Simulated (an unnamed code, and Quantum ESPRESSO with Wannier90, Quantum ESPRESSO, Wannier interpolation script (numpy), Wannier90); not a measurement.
## 2H MnSe2 monolayer: Hall conductivities by two programs

The same cell of 2H MnSe2 monolayer goes through two programs. Which numbers are robust?

Calculated with the unnamed code, and Quantum ESPRESSO with Wannier90; PBE, plane waves, spinors with spin–orbit coupling; Wannier interpolation.

Report form: the programs' logs are mostly left out.

### 1. The structure

The cell holds 3 atoms: 1 Mn and 2 Se. Its edges and angles: a = 3.300 Å, b = 3.300 Å, c = 16.350 Å, α = 90.0°, β = 90.0°, γ = 120.0°. own sheet built from covalent radii, 13 A of vacuum; start for a relaxation. Vacuum lies along c.

As a file:

```cif
data_structure
_symmetry_space_group_name_H-M 'P 1'
_symmetry_Int_Tables_number 1
_cell_length_a 3.2997
_cell_length_b 3.2997
_cell_length_c 16.3500
_cell_angle_alpha 90.000
_cell_angle_beta 90.000
_cell_angle_gamma 120.000
_cell_volume 154.17
loop_
_atom_site_label
_atom_site_type_symbol
_atom_site_fract_x
_atom_site_fract_y
_atom_site_fract_z
_atom_site_occupancy
Mn1 Mn 0.00000 0.00000 0.50000 1
Se2 Se 0.33333 0.66667 0.60258 1
Se3 Se 0.33333 0.66667 0.39742 1
```

 

### 2. Coarse relaxation

The built sheet is only a guess, so atoms and in-plane cell are relaxed first, cheaply: no spin–orbit coupling and a coarse mesh. The height of the cell is held.

Input file input.yaml:

```yaml
crystal:
  lattice:
    - [3.29966, 0.0, 0.0]
    - [-1.64983, 2.857589, 0.0]
    - [0.0, 0.0, 16.35]
  atoms:
    - { symbol: Mn, position: [0.0, 0.0, 0.5], spin: 4.0 }
    - { symbol: Se, position: [0.33333333, 0.66666667, 0.60258482] }
    - { symbol: Se, position: [0.33333333, 0.66666667, 0.39741518] }
magnetization:
  spin_polarized: true
kpoints:
  mp_grid: { grid: [6, 6, 1] }
scf:
  occupations: { method: fermi_dirac, width: 0.05 }
  max_iter: 100
  lower_state_search: "off"
hamiltonian:
  xc: pbe
  pseudopotentials: { kind: paw, paw: { folder: soft_1 } }
relax:
  adjacent_minimum: "off"
  f_tol: 0.05
  max_steps: 40
  cell: { fix: [c, alpha, beta] }
```

On the command line:

```console
dft run input.yaml --threads 4 --pin off --max-ram 10240MiB --backend cpu --events-out ev --progress --plain --runs-dir out
```

The job ended after 7.3 s (4 threads of Arm Neoverse V2, shared host; peak memory 0.45 GiB; 27 s of CPU time).

Step by step:

| step | energy less that of the first step (eV) | largest force component (eV/Å) | pressure (GPa) | volume (Å³) |
| --- | --- | --- | --- | --- |
| 1 | 0.0000 | 1.0855 | -1.32 | 154.17 |
| 2 | -0.1893 | 0.1977 | -0.01 | 164.46 |
| 3 | -0.1982 | 0.1104 | -0.28 | 161.37 |
| 4 | -0.2000 | 0.0518 | -0.09 | 160.18 |
| 5 | -0.2003 | 0.0047 | 0.01 | 160.12 |
| 6* | -0.2016 | 0.0038 | 0.02 | 160.12 |

Relaxation steps marked * repeat the geometry before them on a plane-wave basis chosen anew for their cell, so energy and pressure can jump there.

The run keeps the 12 symmetry operations that it works with, so distortions that break them were not tested.

| cell as run | before | after | change |
| --- | --- | --- | --- |
| a (Å) | 3.300 | 3.363 | +1.9 % |
| b (Å) | 3.300 | 3.363 | +1.9 % |

The atoms that moved most (Å, along periodic axes as changes of fractional coordinates times the final cell, across vacuum about the mean position):

| atom | dx | dy | dz | length |
| --- | --- | --- | --- | --- |
| Se2 | 0.000 | 0.000 | -0.166 | 0.166 |
| Se3 | 0.000 | 0.000 | 0.166 | 0.166 |

Final coordinates:

```xyz
3
Lattice="3.3628 0.0000 0.0000 -1.6814 2.9122 0.0000 0.0000 0.0000 16.3500" Properties=species:S:1:pos:R:3
Mn    0.0000    0.0000    8.1750
Se    0.0000    1.9415    9.6865
Se    0.0000    1.9415    6.6635
```

### 3. Relaxation

A finer mesh and a tighter force limit finish the relaxation; a new start also renews the basis for the changed cell.

input.yaml, the sections that differ from step 2:

```yaml
crystal:
  lattice:
    - [3.362776555, 0.0, 0.0]
    - [-1.6813882775, 2.9122499239, 0.0]
    - [0.0, 0.0, 16.35]
  atoms:
    - { symbol: Mn, position: [0.0, 0.0, 0.5], spin: 4.0 }
    - { symbol: Se, position: [0.3333333333, 0.6666666667, 0.5924490853] }
    - { symbol: Se, position: [0.3333333333, 0.6666666667, 0.4075509147] }
kpoints:
  mp_grid: { grid: [8, 8, 1] }
relax:
  adjacent_minimum: "off"
  f_tol: 0.01
  max_steps: 60
  cell: { fix: [c, alpha, beta] }
# magnetization, scf, hamiltonian: as in step 2
```

Run time: 5.9 s. Hardware: 4 threads; peak memory 0.46 GiB.

Step by step:

| step | energy less that of the first step (eV) | largest force component (eV/Å) | pressure (GPa) | volume (Å³) |
| --- | --- | --- | --- | --- |
| 1 | 0.0000 | 0.0274 | -0.06 | 160.12 |
| 2 | -0.0007 | 0.0282 | -0.04 | 159.02 |
| 3 | -0.0007 | 0.0046 | -0.01 | 159.17 |
| 4* | -0.0006 | 0.0046 | -0.01 | 159.17 |

Relaxation steps marked * repeat the geometry before them on a plane-wave basis chosen anew for their cell, so energy and pressure can jump there.

Forces are held to the 12 operations that the run works with; a distortion that breaks them can't arise in this run.

| cell as run | before | after | change |
| --- | --- | --- | --- |
| a (Å) | 3.363 | 3.353 | -0.3 % |
| b (Å) | 3.363 | 3.353 | -0.3 % |

Final coordinates:

```cif
data_structure
_symmetry_space_group_name_H-M 'P 1'
_symmetry_Int_Tables_number 1
_cell_length_a 3.3528
_cell_length_b 3.3528
_cell_length_c 16.3500
_cell_angle_alpha 90.000
_cell_angle_beta 90.000
_cell_angle_gamma 120.000
_cell_volume 159.17
loop_
_atom_site_label
_atom_site_type_symbol
_atom_site_fract_x
_atom_site_fract_y
_atom_site_fract_z
_atom_site_occupancy
Mn1 Mn 0.00000 0.00000 0.50000 1
Se2 Se 0.33333 0.66667 0.59283 1
Se3 Se 0.33333 0.66667 0.40717 1
```

The relaxations use PAW potentials, the runs below norm-conserving ones.

### 4. Self-consistent run, the unnamed code

Anomalous and spin Hall currents need spin–orbit coupling here, so the states are spinors from the start. The run fixes the density and the energy scale for the windows of the Wannier step. With the coupling on, the direction of the moments lowers the symmetry and decides which components may be finite. A path through the zone is solved too, as a test for the model.

Starting order: parallel moments, majority spin along (0.00, 0.00, 1.00).

Input file input.yaml:

```yaml
crystal:
  lattice:
    - [3.3527789366, 0.0, 0.0]
    - [-1.6763894683, 2.9035917324, 0.0]
    - [0.0, 0.0, 16.35]
  atoms:
    - { symbol: Mn, position: [0.0, 0.0, 0.5], spin: 4.0, spin_axis: [0.0, 0.0, 1.0] }
    - { symbol: Se, position: [0.3333333333, 0.6666666667, 0.5928336473] }
    - { symbol: Se, position: [0.3333333333, 0.6666666667, 0.4071663527] }
kpoints:
  mp_grid: { grid: [7, 7, 1] }
  band_path:
    path:
      - [0.0, 0.0, 0.0]
      - [0.5, 0.0, 0.0]
      - [0.3333333333, 0.3333333333, 0.0]
      - [0.0, 0.0, 0.0]
    npoints: 15
scf:
  occupations: { method: fermi_dirac, width: 0.05 }
  n_extra_bands: 11
  max_iter: 120
  lower_state_search: "off"
hamiltonian:
  xc: pbe
  pseudopotentials: { kind: nc_fr }
magnetization:
  noncollinear: true
  spin_orbit: true
basis:
  ecutwfc: 1040.0
output:
  write_bands: true
  eigenvalues: true
checkpoint:
  write: ck
```

Wall time 83 s (4 threads); peak memory 2.5 GiB; 5.4 min of CPU time.

This step gave:

```
Fermi energy  : 1.154 eV
magnetization : 2.223 μB
```

The run ends ferromagnetic, in the typed pattern.

The cutoff lies under the one recommended for these potentials, to save time; total energies need not be converged at it.

### 5. Topological invariants

The run restarts from the converged density, follows the filled states over planes of the zone, and reads parities where the symmetry of the state allows it.

input.yaml, the sections that differ from step 4:

```yaml
kpoints:
  mp_grid: { grid: [7, 7, 1] }
checkpoint:
  read: ck
output:
  topological_invariants: true
# crystal, scf, hamiltonian, magnetization, basis: as in step 4
```

The job ended after 88 s (4 threads; peak memory 2.3 GiB; 5.5 min of CPU time).

Planes of the zone:

| normal | place | result |
| --- | --- | --- |
| b3 | centre | bands touch or are unresolved |

The lowest 47 bands and the next ones touch, or come too close for this mesh to tell, so no index of the whole zone is read.

### 6. Overlaps and projections

The dense sums are done on a tight-binding model made from this coarse mesh. The frozen window covers the Fermi energy, where the model has to be best; the outer window reaches high to give the trial orbitals states to project on.

Trial orbitals: Mn 4s, Mn 3d, Se 4s and Se 4p (28 spinor functions). The windows are counted from the Fermi energy of the run before: outer to 10.8 eV above it, frozen to 3.0 eV.

Changes to input.yaml since step 5:

```diff
@@ -26,3 +26,12 @@
   read: ck
+  post_process_only: true
 output:
-  topological_invariants: true
+  wannier:
+    kmesh: [5, 5, 1]
+    projections:
+      - { species: Mn, l: s, shell: 4 }
+      - { species: Mn, l: d, shell: 3 }
+      - { species: Se, l: s, shell: 4 }
+      - { species: Se, l: p, shell: 4 }
+    seedname: w
+    disentanglement: { window: [-13.89, 12.01], frozen_window: [-13.89, 4.15] }
```

Elapsed: 65 s, on 4 threads; peak memory 1.9 GiB.

The run warns that some states missed the solver's threshold; the test on the path below shows whether that reached the model.

The run wrote the overlaps, projections and energies for the next step.

### 7. Berry-phase sums

Now the model is summed over the zone. Several meshes show the convergence; the finer ones use the symmetry of the state to skip equivalent points.

A script picks the subspace from the projections, lowers the spread by a short descent, and takes spin and orbital operators from the orthonormalised projections. Pairs of states closer than 0.02 eV are damped in the spin and orbital sums (the key broadening serves the optics alone). Meshes are rounded to multiples of the Wannier mesh, and the results are averaged over the point group, which imposes its zeros and equalities. The tops of the windows are set anew from the energies on the Wannier mesh. The cell holds 16.4 Å along the normal, vacuum included. Logs give S/cm of that cell; tables and results give the sheet's conductance, and components with a current or field along the normal have no meaning. The axis is that of the majority spin, which the programs print as a positive magnetization.

Input file berry.in:

```
seed = w
model = projections
fermi_energy = 1.15405
temperature = 100
threads = 4
electrons = 19
moments = -0.000 -0.000 2.360  0.000 -0.000 -0.095  -0.000 0.000 -0.095
meshes = 55 55 1  120 120 1  180 180 1
reduce_mesh = true
outer_window = -13.89 11.99
frozen_window = -13.89 4.15
subspace_iterations = 15
spread_steps = 150
start = atomic
broadening = 0.05
plane = -0.5 -0.5 -0.0  1 0 0  0 1 0
plane_points = 61
node_window = 0.2
node_mesh = 14
tight_binding_limit = true
bands_file = bands.tsv
path = 0 0 0  0.5 0 0  0.33333333 0.33333333 0  0 0 0
check_window = 1.5
```

On the command line:

```console
python berry.py berry.in
```

Run time: 9.9 s. Hardware: 4 threads; peak memory 0.14 GiB; 24 s of CPU time.

The model follows the run's bands within 1.5 eV of the Fermi energy to 16 meV r.m.s. and 63 meV at worst, inside the 50 and 400 meV that were set as limits.

On the meshes from coarse to fine the Hall conductance at 100 K reads -0.143, -0.177 and -0.144 e²/h. The last step changes it by about 23 %, so the sum is not converged.

On the meshes from coarse to fine the spin Hall component z:xy at 100 K reads 0.002, 0.002 and 0.002 (hbar/e) e²/h. The value is small.

T = 100 K, mesh [180, 180, 1]. Table of anomalous Hall conductivity, xy by shift of the Fermi energy, zero at the neutral filling:

| shift of the Fermi energy (eV) | anomalous Hall conductivity, xy (e²/h) |
| --- | --- |
| -1.50 | -0.203 |
| -1.40 | 0.371 |
| -1.30 | 1.03 |
| -1.20 | 0.149 |
| -1.10 | -0.005 |
| -1.00 | 0.019 |
| -0.90 | 0.043 |
| -0.80 | 0.023 |
| -0.65 | -0.093 |
| -0.55 | 0.006 |
| -0.45 | 0.019 |
| -0.35 | 0.003 |
| -0.25 | -0.029 |
| -0.15 | -0.073 |
| -0.05 | -0.116 |
| 0.00 | -0.144 |
| 0.05 | -0.149 |
| 0.15 | -0.715 |
| 0.25 | 0.04 |
| 0.35 | 0.06 |
| 0.45 | -0.299 |
| 0.55 | -0.31 |
| 0.65 | -0.375 |
| 0.80 | -0.485 |
| 0.90 | -0.58 |
| 1.00 | -0.696 |
| 1.10 | -0.847 |
| 1.20 | -0.868 |
| 1.30 | 0.251 |
| 1.40 | -1.13 |
| 1.50 | 0.528 |

T = 100 K, mesh [180, 180, 1]. Spin Hall conductivity, z:xy against shift of the Fermi energy, zero at the neutral filling:

| shift of the Fermi energy (eV) | spin Hall conductivity, z:xy ((hbar/e) e²/h) |
| --- | --- |
| -1.50 | 0.211 |
| -1.35 | 0.364 |
| -1.20 | 0.176 |
| -1.05 | 0.011 |
| -0.95 | -0.002 |
| -0.80 | -0.003 |
| -0.65 | 0.045 |
| -0.50 | -0.002 |
| -0.35 | 0.007 |
| -0.20 | 0.007 |
| -0.05 | 0.005 |
| 0.00 | 0.002 |
| 0.05 | 0.008 |
| 0.20 | -0.21 |
| 0.35 | -0.014 |
| 0.50 | 0.142 |
| 0.65 | 0.196 |
| 0.80 | 0.249 |
| 0.95 | 0.322 |
| 1.05 | 0.37 |
| 1.20 | 0.422 |
| 1.35 | 0.625 |
| 1.50 | 0.695 |

### 8. SCF on spinors, Quantum ESPRESSO

The second program starts from the same cell and the same pattern of moments (typed as fractions of the valence charge, somewhat larger).

Starting order: parallel moments, majority spin along (0.00, 0.00, 1.00).

Input file scf.in:

```
&control
  calculation = 'scf', prefix = 'w', outdir = './tmp', pseudo_dir = './pseudo'
/
&system
  ibrav = 0, nat = 3, ntyp = 2
  ecutwfc = 82
  occupations = 'smearing', smearing = 'fd', degauss = 0.003675
  nbnd = 59
  noncolin = .true., lspinorb = .true.
  starting_magnetization(1) = 0.400, angle1(1) = 0.0000, angle2(1) = 0.0000
/
&electrons
  conv_thr = 1e-09, mixing_beta = 0.4, mixing_mode = 'plain', electron_maxstep = 100
/
CELL_PARAMETERS angstrom
 3.35277894 -0.00000000 0.00000000
 -1.67638947 2.90359173 0.00000000
 0.00000000 0.00000000 16.35000000
ATOMIC_SPECIES
 Mn 1.0 Mn.upf
 Se 1.0 Se.upf
ATOMIC_POSITIONS crystal
 Mn -0.00000000 -0.00000000 0.50000000
 Se 0.33333333 0.66666667 0.59283365
 Se 0.33333333 0.66666667 0.40716635
K_POINTS automatic
 7 7 1 0 0 0
```

On the command line:

```console
OMP_NUM_THREADS=1 mpirun -n 4 pw.x -nk 4 -in scf.in > scf.out
```

This step gave:

| Property | Result |
| --- | --- |
| Fermi energy | 1.154 eV |
| magnetization | 0, 0, 2.22 μB |
| absolute magnetization | 3.03 μB |

The run ends ferromagnetic, in the typed pattern.

### 9. Non-self-consistent run

This interface needs every point of a uniform mesh, without symmetry, and many empty states for the outer window.

Input file nscf.in:

```
&control
  calculation = 'nscf', prefix = 'w', outdir = './tmp', pseudo_dir = './pseudo', verbosity = 'low'
/
&system
  ibrav = 0, nat = 3, ntyp = 2
  ecutwfc = 82
  occupations = 'smearing', smearing = 'fd', degauss = 0.003675
  nbnd = 122
  noncolin = .true., lspinorb = .true.
  starting_magnetization(1) = 0.400, angle1(1) = 0.0000, angle2(1) = 0.0000
  nosym = .true., noinv = .true.
/
&electrons
  conv_thr = 1e-09, mixing_beta = 0.4, mixing_mode = 'plain', electron_maxstep = 100, diago_full_acc = .true.
/
CELL_PARAMETERS angstrom
 3.35277894 -0.00000000 0.00000000
 -1.67638947 2.90359173 0.00000000
 0.00000000 0.00000000 16.35000000
ATOMIC_SPECIES
 Mn 1.0 Mn.upf
 Se 1.0 Se.upf
ATOMIC_POSITIONS crystal
 Mn -0.00000000 -0.00000000 0.50000000
 Se 0.33333333 0.66666667 0.59283365
 Se 0.33333333 0.66666667 0.40716635
K_POINTS crystal
25
 0.0000000000 0.0000000000 0.0000000000 0.04000000
 0.0000000000 0.2000000000 0.0000000000 0.04000000
 0.0000000000 0.4000000000 0.0000000000 0.04000000
 ... (the rest of the uniform mesh)
```

On the command line:

```console
OMP_NUM_THREADS=1 mpirun -n 4 pw.x -nk 4 -in nscf.in > nscf.out
```

### 10. Overlaps, projections and spin matrices

Overlaps between neighbouring points give spreads and the position operator; the spin matrices serve the spin current.

Input file pw2wan.in:

```
&inputpp
  outdir = './tmp', prefix = 'w', seedname = 'w'
  write_mmn = .true., write_amn = .true., write_spn = .true., spn_formatted = .true.
/
```

On the command line:

```console
OMP_NUM_THREADS=1 mpirun -n 4 pw2wannier90.x -in pw2wan.in > pw2wannier90.out
```

(Continued in part 2 of 2.)

[Logs and program files are shortened in this print: banners, set-up blocks, solver, clock and traceback lines can be left out without a mark of their own.]

[Logs are printed without paths, hosts, clocks, repeated set-up lines and the standing remarks that a program may print on its own settings, such as how far it seeks lower states.]

[Hosts, paths, dates, database ids (printed as entryN), source tags and the programs' standing remarks are cut or masked in the printed files.]

[Where a cell is said to come from a database of computed structures, the database is the Materials Project.]

[Lattice constants of own cells that a recipe calls measured were typed without a cited source.]

[This study's Quantum ESPRESSO runs used version 7.5.]
